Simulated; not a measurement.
# Squeezing and shearing BH7C4N2O2F2 (P2_1/c) (144 atoms), part 2 of 3

How stiff is BH7C4N2O2F2 (P2_1/c) (144 atoms), and how do its levels respond to strain?

Kohn-Sham DFT, r2SCAN+D4, PAW (set soft_2), plane waves.

The cell: 8 B, 56 H, 32 C, 16 N, 16 O and 16 F. Only the Γ point is sampled.

So far. Step 2 (Single point at the start): The r.m.s. force at the start is 0.29 eV/Å. Step 3 (Cell and atoms relaxed): The relaxation converged after 8 steps, with a largest force component of 0.021 eV/Å.

## 5. Volume -3 %

The relaxed cell is scaled evenly and the atoms are relaxed again; the stress at the end gives one point of P(V).

Input file input.yaml:

```yaml
crystal:
  lattice:
    - [13.07978, 0.0, -0.07868]
    - [0.0, 13.19253, 0.0]
    - [-4.58057, 0.0, 7.45465]
  atoms:
    [... the 144 atom lines of step 4 ...]
kpoints:
  mp_grid: { grid: [1, 1, 1] }
hamiltonian:
  xc: r2scan
  dispersion: d4
scf:
  occupations: { method: fixed }
output:
  forces: true
  eigenvalues: true
  stress: true
relax:
  f_tol: 0.05
  max_steps: 70
```

Started as:

```bash
dft run input.yaml --threads 4 --pin off --max-ram 8192MiB --backend cpu --events-out ev --progress --plain --runs-dir out
```

Numbers of over 12 decimals in the logs are rounded to 6 here.

The log of the run:

```text
Warning: output.stress: scf.convergence.dr2_threshold = 1e-7 eV (the SCF's general default) is looser than the 1.08e-8 eV advised for a printed stress (1e-10 eV for each atom of the cell: 144, of which 108 are counted). What an SCF threshold leaves in a stress goes as its square root, and in the free energy as the threshold itself, and one threshold admits the most on a small cell: [...]
[...]
Crystal: 144 atoms, lattice volume = 1281.585 Å³
Basis set: ecut = 500 eV, 32487 PW (Γ), exchange–correlation on 384×400×256 points (64 copies of the dense FFT grid, shifted against one another)
Bands: 392, of which v1, the nominal top of the filled ones, is band 248 counted from 1 (247 counted from 0)
Symmetry: 8 space group operations
[...]
k-points: 1
[...]
SCF iter   1: F=—  HF=-38428.722983 eV  |F-HF|=—  |Δ(HF+E_count)|=         —  Δρ=1.12e-2  dr2=1.63e0  dr2_τ=1.41e1  ethr=1.77e-3  ⟨swp⟩=5.0  Hψ=1378  notcnv=0  defer=140
[...]
SCF iter   6: F=—  HF=-38428.517128 eV  |F-HF|=—  |Δ(HF+E_count)|=   2.27e-4  Δρ=7.40e-5  dr2=6.53e-5  dr2_τ=8.87e-6  ethr=1.05e-7  ⟨swp⟩=2.0  Hψ=464  notcnv=0  defer=142
SCF iter   7: F=-38428.517163 eV  HF=-38428.517166 eV  |F-HF|=2.99e-6  |Δ(HF+E_count)|=   3.73e-5  Δρ=3.68e-5  dr2=1.44e-5  dr2_τ=2.25e-6  ethr=1.26e-8  ⟨swp⟩=19.0  Hψ=3287  notcnv=0
SCF 1 converged in 7 iterations: F = -38428.517163 eV  dr2 = 1.44e-5
[...]
relax step   1: F+E_penalty+E_count = -38428.51716272 eV  Δ(F+E_penalty+E_count) = +0.000e0 eV  max|allowed force component| = 6.104e-1 eV/Å  Δτ_max = 0.0000 Å  (7 SCF iters, dr2 threshold 6.25e-5 eV, accepted)
[...]
relax step   2: F+E_penalty+E_count = -38428.94043133 eV  Δ(F+E_penalty+E_count) = -4.233e-1 eV  max|allowed force component| = 2.406e-1 eV/Å  Δτ_max = 0.0303 Å  (6 SCF iters, dr2 threshold 2.33e-5 eV, accepted)
[...]
relax step   3: F+E_penalty+E_count = -38428.99613192 eV  Δ(F+E_penalty+E_count) = -5.570e-2 eV  max|allowed force component| = 6.254e-2 eV/Å  Δτ_max = 0.0186 Å  (6 SCF iters, dr2 threshold 3.62e-6 eV, accepted)
[...]
relax step   4: F+E_penalty+E_count = -38428.99718544 eV  Δ(F+E_penalty+E_count) = -1.054e-3 eV  max|allowed force component| = 2.794e-2 eV/Å  Δτ_max = 0.0163 Å  (8 SCF iters, accepted)
[...]
SCF iter   2: F=-38428.997185 eV  HF=-38428.997185 eV  |F-HF|=3.09e-9  |Δ(HF+E_count)|=   1.27e-9  Δρ=6.07e-7  dr2=5.61e-9  dr2_τ=1.81e-9  ethr=8.19e-12  ⟨swp⟩=4.0  Hψ=866  notcnv=0
SCF 5 converged in 2 iterations: F = -38428.997185 eV  dr2 = 5.61e-9
SCF converged after 2 iterations
Free energy (F): -38428.997185 eV
[...]
Internal energy: -38428.997185 eV  (E = F + TS)
E sigma→0 (E₀):  -38428.997185 eV
Fermi energy:    0.684136 eV
[...]
Σ components = -38428.997185   (vs F -38428.997185, Δ=0.00e0)
--- Forces (eV/Å), atoms counted from 1 ---
  atom   1  B      0.01327162     0.01846600     0.00027927
  atom   2  B     -0.01327162     0.01846600    -0.00027927
  atom   3  B     -0.01327162    -0.01846600    -0.00027927
  atom   4  B      0.01327162    -0.01846600     0.00027927
[...]
atom 144  F     -0.00052466    -0.00894936    -0.00155491
  max |Σ_I F_I| component: 1.60e-17 eV/Å
--- Stress (GPa, compression-positive) ---
        0.431062      -0.000000      -0.026618
       -0.000000       0.324024       0.000000
       -0.026618       0.000000       0.540631
  P = ⅓ Tr σ = 0.4319 GPa (4.319 kbar)
--- Band table (eV) ---
[...]
--- Relaxed structure (4 steps of the walk, 4 accepted, 0 SCFs on fresh bases) ---
  F+E_penalty+E_count = -38428.99718544 eV   max|allowed force component| = 2.794e-2 eV/Å
  atoms:
    - { symbol: B, position: [0.084041, 0.843164, 0.219779] }
    - { symbol: B, position: [0.415959, 0.343164, 0.280221] }
    - { symbol: B, position: [0.415959, 0.156836, 0.780221] }
    - { symbol: B, position: [0.084041, 0.656836, 0.719779] }
[...]
- { symbol: F, position: [0.644977, 0.748386, 0.755668] }
```

Run time: 3.3 min. Hardware: 4 threads of Arm Neoverse V1, shared host; peak memory 3.8 GiB; 13 min of CPU time.

The program notes that the SCF threshold is loose for the stress.

The relaxation converged after 4 steps, 0.480 eV below its start, with a largest force component of 0.028 eV/Å.

Volume -3 %: the energy stands 0.0578 eV above that of the reference, at a pressure of 0.432 GPa.

## 6. Volume +3 %

The relaxed cell is scaled to another volume.

Input and log are left out; they have the form of those shown for this kind of step.

Run time: 4.5 min. Hardware: 4 threads of Arm Neoverse V1, shared host; peak memory 4.1 GiB.

The relaxation converged after 5 steps, 0.448 eV below its start, with a largest force component of 0.018 eV/Å.

Volume +3 %: the energy stands 0.0384 eV above that of the reference, at a pressure of -0.327 GPa.

## 7. Volume -6 %

The relaxed cell is scaled to another volume.

Input and log are left out; they have the form of those shown for this kind of step.

Elapsed: 5.3 min, on 4 threads of Arm Neoverse V1, shared host; peak memory 3.7 GiB.

The relaxation converged after 7 steps, 2.02 eV below its start, with a largest force component of 0.026 eV/Å.

Volume -6 %: the energy stands 0.234 eV above that of the reference, at a pressure of 1.06 GPa.

## 8. Volume +6 %

The relaxed cell is scaled to another volume.

Input and log are left out; they have the form of those shown for this kind of step.

Run time: 4.4 min. Hardware: 4 threads of Arm Neoverse V1, shared host; peak memory 4.2 GiB; 17 min of CPU time.

The relaxation converged after 5 steps, 1.71 eV below its start, with a largest force component of 0.033 eV/Å.

Volume +6 %: the energy stands 0.154 eV above that of the reference, at a pressure of -0.582 GPa.

## 9. Volume -10 %

The relaxed cell is scaled to another volume.

Input and log are left out; they have the form of those shown for this kind of step.

Elapsed: 4.7 min, on 4 threads of Arm Neoverse V1, shared host; peak memory 3.6 GiB; 18 min of CPU time.

The relaxation converged after 6 steps, 5.94 eV below its start, with a largest force component of 0.032 eV/Å.

Volume -10 %: the energy stands 0.761 eV above that of the reference, at a pressure of 2.11 GPa.

## 10. Stretched by 1 % along x

The relaxed cell is strained along x alone, which gives the stiffness along x and its coupling to y and z.

input.yaml, the sections that differ from step 5:

```yaml
crystal:
  lattice:
    - [13.34539, 0.0, -0.07948]
    - [0.0, 13.32716, 0.0]
    - [-4.67358, 0.0, 7.53072]
  atoms:
    [... the 144 atom lines of step 4 ...]
# kpoints, hamiltonian, scf, output, relax: as in step 5
```

The log of the run:

```text
[...]
Crystal: 144 atoms, lattice volume = 1334.434 Å³
Basis set: ecut = 500 eV, 33851 PW (Γ), exchange–correlation on 400×400×288 points (64 copies of the dense FFT grid, shifted against one another)
Bands: 392, of which v1, the nominal top of the filled ones, is band 248 counted from 1 (247 counted from 0)
Symmetry: 8 space group operations
[...]
k-points: 1
[...]
SCF iter   1: F=—  HF=-38429.141181 eV  |F-HF|=—  |Δ(HF+E_count)|=         —  Δρ=1.09e-2  dr2=1.57e0  dr2_τ=1.27e1  ethr=1.77e-3  ⟨swp⟩=5.0  Hψ=1378  notcnv=0  defer=140
[...]
SCF iter   7: F=-38428.945030 eV  HF=-38428.945035 eV  |F-HF|=5.47e-6  |Δ(HF+E_count)|=   4.26e-5  Δρ=3.60e-5  dr2=1.55e-5  dr2_τ=2.22e-6  ethr=1.13e-8  ⟨swp⟩=17.0  Hψ=3071  notcnv=0
SCF 1 converged in 7 iterations: F = -38428.945030 eV  dr2 = 1.55e-5
[...]
relax step   1: F+E_penalty+E_count = -38428.94502979 eV  Δ(F+E_penalty+E_count) = +0.000e0 eV  max|allowed force component| = 3.313e-1 eV/Å  Δτ_max = 0.0000 Å  (7 SCF iters, dr2 threshold 6.25e-5 eV, accepted)
[...]
relax step   2: F+E_penalty+E_count = -38429.03536425 eV  Δ(F+E_penalty+E_count) = -9.033e-2 eV  max|allowed force component| = 1.388e-1 eV/Å  Δτ_max = 0.0239 Å  (6 SCF iters, dr2 threshold 6.86e-6 eV, accepted)
[...]
relax step   3: F+E_penalty+E_count = -38429.04436427 eV  Δ(F+E_penalty+E_count) = -9.000e-3 eV  max|allowed force component| = 4.846e-2 eV/Å  Δτ_max = 0.0237 Å  (9 SCF iters, accepted)
[...]
SCF iter   2: F=-38429.044364 eV  HF=-38429.044364 eV  |F-HF|=5.68e-9  |Δ(HF+E_count)|=   8.24e-9  Δρ=6.34e-7  dr2=4.64e-9  dr2_τ=2.29e-10  ethr=2.74e-12  ⟨swp⟩=3.0  Hψ=683  notcnv=0
SCF 4 converged in 2 iterations: F = -38429.044364 eV  dr2 = 4.64e-9
[...]
SCF converged after 2 iterations
Free energy (F): -38429.044364 eV
[...]
Internal energy: -38429.044364 eV  (E = F + TS)
E sigma→0 (E₀):  -38429.044364 eV
Fermi energy:    0.386394 eV
[...]
--- Forces (eV/Å), atoms counted from 1 ---
  atom   1  B     -0.02335827    -0.00761298     0.04846252
  atom   2  B      0.02335827    -0.00761298    -0.04846252
  atom   3  B      0.02335827     0.00761298    -0.04846252
  atom   4  B     -0.02335827     0.00761298     0.04846252
  atom   5  H      0.00777041     0.00462100    -0.00297717
  atom   6  H     -0.00777041     0.00462100     0.00297717
  atom   7  H     -0.00777041    -0.00462100     0.00297717
  atom   8  H      0.00777041    -0.00462100    -0.00297717
  atom   9  H     -0.00500218     0.00631728    -0.00612546
  atom  10  H      0.00500218     0.00631728     0.00612546
  atom  11  H      0.00500218    -0.00631728     0.00612546
  atom  12  H     -0.00500218    -0.00631728    -0.00612546
  atom  13  H      0.00615568    -0.00876959    -0.00518200
  atom  14  H     -0.00615568    -0.00876959     0.00518200
[...]
atom 143  F     -0.00275011     0.00630542     0.00813201
  atom 144  F      0.00275011     0.00630542    -0.00813201
  max |Σ_I F_I| component: 2.69e-17 eV/Å
--- Stress (GPa, compression-positive) ---
       -0.126499      -0.000000       0.014216
       -0.000000      -0.072786      -0.000000
        0.014216      -0.000000       0.004580
  P = ⅓ Tr σ = -0.0649 GPa (-0.649 kbar)
--- Band table (eV) ---
[...]
--- Relaxed structure (3 steps of the walk, 3 accepted, 0 SCFs on fresh bases) ---
  F+E_penalty+E_count = -38429.04436427 eV   max|allowed force component| = 4.846e-2 eV/Å
  atoms:
    - { symbol: B, position: [0.085371, 0.845714, 0.216503] }
    - { symbol: B, position: [0.414629, 0.345714, 0.283497] }
    - { symbol: B, position: [0.414629, 0.154286, 0.783497] }
    - { symbol: B, position: [0.085371, 0.654286, 0.716503] }
[...]
- { symbol: F, position: [0.645879, 0.744624, 0.753191] }
```

Run time: 2.8 min. Hardware: 4 threads; peak memory 4.2 GiB; 11 min of CPU time.

The relaxation converged after 3 steps, 0.0993 eV below its start, with a largest force component of 0.048 eV/Å.

Stretched by 1 % along x: the energy stands 0.0106 eV above that of the reference, at a pressure of -0.0649 GPa.

## 11. Compressed by 1 % along x

The relaxed cell is strained along x alone, which gives the stiffness along x and its coupling to y and z.

input.yaml, the sections that differ from step 10:

```yaml
crystal:
  lattice:
    - [13.08113, 0.0, -0.07948]
    - [0.0, 13.32716, 0.0]
    - [-4.58104, 0.0, 7.53072]
  atoms:
    [... the 144 atom lines of step 4 ...]
# kpoints, hamiltonian, scf, output, relax: as in step 10
```

The log of the run:

```text
[...]
Crystal: 144 atoms, lattice volume = 1308.010 Å³
Basis set: ecut = 500 eV, 33185 PW (Γ), exchange–correlation on 384×400×288 points (64 copies of the dense FFT grid, shifted against one another)
Bands: 392, of which v1, the nominal top of the filled ones, is band 248 counted from 1 (247 counted from 0)
Symmetry: 8 space group operations
[...]
k-points: 1
[...]
SCF iter   1: F=—  HF=-38429.149160 eV  |F-HF|=—  |Δ(HF+E_count)|=         —  Δρ=1.11e-2  dr2=1.63e0  dr2_τ=1.34e1  ethr=1.77e-3  ⟨swp⟩=5.0  Hψ=1377  notcnv=0  defer=140
[...]
SCF iter   7: F=-38428.940772 eV  HF=-38428.940775 eV  |F-HF|=3.65e-6  |Δ(HF+E_count)|=   4.08e-5  Δρ=3.87e-5  dr2=1.63e-5  dr2_τ=2.51e-6  ethr=1.26e-8  ⟨swp⟩=18.0  Hψ=3072  notcnv=0
SCF 1 converged in 7 iterations: F = -38428.940772 eV  dr2 = 1.63e-5
[...]
relax step   1: F+E_penalty+E_count = -38428.94077180 eV  Δ(F+E_penalty+E_count) = +0.000e0 eV  max|allowed force component| = 3.720e-1 eV/Å  Δτ_max = 0.0000 Å  (7 SCF iters, dr2 threshold 6.25e-5 eV, accepted)
[...]
relax step   2: F+E_penalty+E_count = -38429.03067920 eV  Δ(F+E_penalty+E_count) = -8.991e-2 eV  max|allowed force component| = 1.528e-1 eV/Å  Δτ_max = 0.0283 Å  (6 SCF iters, dr2 threshold 8.65e-6 eV, accepted)
[...]
relax step   3: F+E_penalty+E_count = -38429.04514699 eV  Δ(F+E_penalty+E_count) = -1.447e-2 eV  max|allowed force component| = 3.832e-2 eV/Å  Δτ_max = 0.0205 Å  (8 SCF iters, accepted)
[...]
SCF iter   2: F=-38429.045147 eV  HF=-38429.045147 eV  |F-HF|=1.32e-8  |Δ(HF+E_count)|=   1.07e-8  Δρ=9.30e-7  dr2=1.48e-8  dr2_τ=1.77e-9  ethr=1.35e-11  ⟨swp⟩=4.0  Hψ=1039  notcnv=0
SCF 4 converged in 2 iterations: F = -38429.045147 eV  dr2 = 1.48e-8
SCF converged after 2 iterations
Free energy (F): -38429.045147 eV
[...]
Internal energy: -38429.045147 eV  (E = F + TS)
E sigma→0 (E₀):  -38429.045147 eV
Fermi energy:    0.537631 eV
[...]
--- Forces (eV/Å), atoms counted from 1 ---
  atom   1  B      0.03379007     0.00925075    -0.03052224
  atom   2  B     -0.03379007     0.00925075     0.03052224
  atom   3  B     -0.03379007    -0.00925075     0.03052224
  atom   4  B      0.03379007    -0.00925075    -0.03052224
  atom   5  H     -0.00441188    -0.00752024     0.00577376
  atom   6  H      0.00441188    -0.00752024    -0.00577376
  atom   7  H      0.00441188     0.00752024    -0.00577376
  atom   8  H     -0.00441188     0.00752024     0.00577376
  atom   9  H      0.00520060    -0.00463562     0.00592459
  atom  10  H     -0.00520060    -0.00463562    -0.00592459
  atom  11  H     -0.00520060     0.00463562    -0.00592459
  atom  12  H      0.00520060     0.00463562     0.00592459
  atom  13  H     -0.00561305     0.00170731     0.00126366
  atom  14  H      0.00561305     0.00170731    -0.00126366
[...]
atom 143  F      0.00728635    -0.00153106    -0.00323447
  atom 144  F     -0.00728635    -0.00153106     0.00323447
  max |Σ_I F_I| component: 1.65e-17 eV/Å
--- Stress (GPa, compression-positive) ---
        0.222468       0.000000      -0.077270
        0.000000       0.105527      -0.000000
       -0.077269      -0.000000       0.038084
  P = ⅓ Tr σ = 0.1220 GPa (1.220 kbar)
--- Band table (eV) ---
[...]
--- Relaxed structure (3 steps of the walk, 3 accepted, 0 SCFs on fresh bases) ---
  F+E_penalty+E_count = -38429.04514699 eV   max|allowed force component| = 3.832e-2 eV/Å
  atoms:
    - { symbol: B, position: [0.083614, 0.844032, 0.217490] }
    - { symbol: B, position: [0.416386, 0.344032, 0.282510] }
    - { symbol: B, position: [0.416386, 0.155968, 0.782510] }
    - { symbol: B, position: [0.083614, 0.655968, 0.717490] }
[...]
- { symbol: F, position: [0.645042, 0.746323, 0.754350] }
```

Elapsed: 2.6 min, on 4 threads; peak memory 4 GiB; 10 min of CPU time.

The relaxation converged after 3 steps, 0.104 eV below its start, with a largest force component of 0.038 eV/Å.

Compressed by 1 % along x: the energy stands 0.00986 eV above that of the reference, at a pressure of 0.122 GPa.

(Continued in part 3 of 3.)

[Logs are printed without paths, hosts, clocks, repeated set-up lines and the standing remarks that a program may print on its own settings, such as how far it seeks lower states.]

[Hosts, paths, dates, database ids (printed as entryN), source tags and the programs' standing remarks are cut or masked in the printed files.]
